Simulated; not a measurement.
Computed results, one entry a study.

```
I(V) of Mg(0001) / 6.0 Å vacuum / Sc(0001)
1.0
     3.20927    0.00000    0.00000
    -1.60464    2.77931    0.00000
     0.00000    0.00000   65.84578
Mg Sc
10 9
Direct
  0.33333 0.66667 0.10631
  0.66667 0.33333 0.14587
  0.33333 0.66667 0.18544
  0.66667 0.33333 0.22500
  0.33333 0.66667 0.26457
  0.66667 0.33333 0.30413
  0.33333 0.66667 0.34370
  0.66667 0.33333 0.38326
  0.33333 0.66667 0.42283
  0.66667 0.33333 0.46239
  0.66667 0.33333 0.55351
  0.33333 0.66667 0.59604
  0.66667 0.33333 0.63856
  0.33333 0.66667 0.68108
  0.66667 0.33333 0.72360
  0.33333 0.66667 0.76612
  0.66667 0.33333 0.80865
  0.33333 0.66667 0.85117
  0.66667 0.33333 0.89369
# method: plane-wave DFT, LDA, PAW files; density and current solved under bias between two reservoirs (Landauer), atoms on ideal sites; PAW set soft_1 (and 1 further level or step)
# program: unnamed code
# settings of one run: cutoff 420 eV, 7×7×1 k-mesh, Fermi-Dirac occupations, smearing width 0.1 eV, left face Mg(0001), right face Sc(0001), gap 6 A, plane to plane, PAW set soft 1
# cost: 1 run, 8 min in all on 4 threads of AMD EPYC 9R14 (Zen 4), shared host (the runs of this entry)
# notes: The program’s warnings: xc potential rough in thin density. On every other k-point the current differs by up to 2.6 % (at 1 V), a sign, though no proof, that the mesh serves.
# conductance at 0 V: 1.4e14 S/m²
# current density at -1 V: -6.23e13 A/m²
# current density at -0.5 V: -4.26e13 A/m²
# current density at 0.5 V: 5.13e13 A/m²
# current density at 1 V: 6.22e13 A/m²
# voltage drop at 1 V: 0.951 V
```

[Logs are printed without paths, hosts, clocks, repeated set-up lines and the standing remarks that a program may print on its own settings, such as how far it seeks lower states.]

[Hosts, paths, dates, database ids (printed as entryN), source tags and the programs' standing remarks are cut or masked in the printed files.]
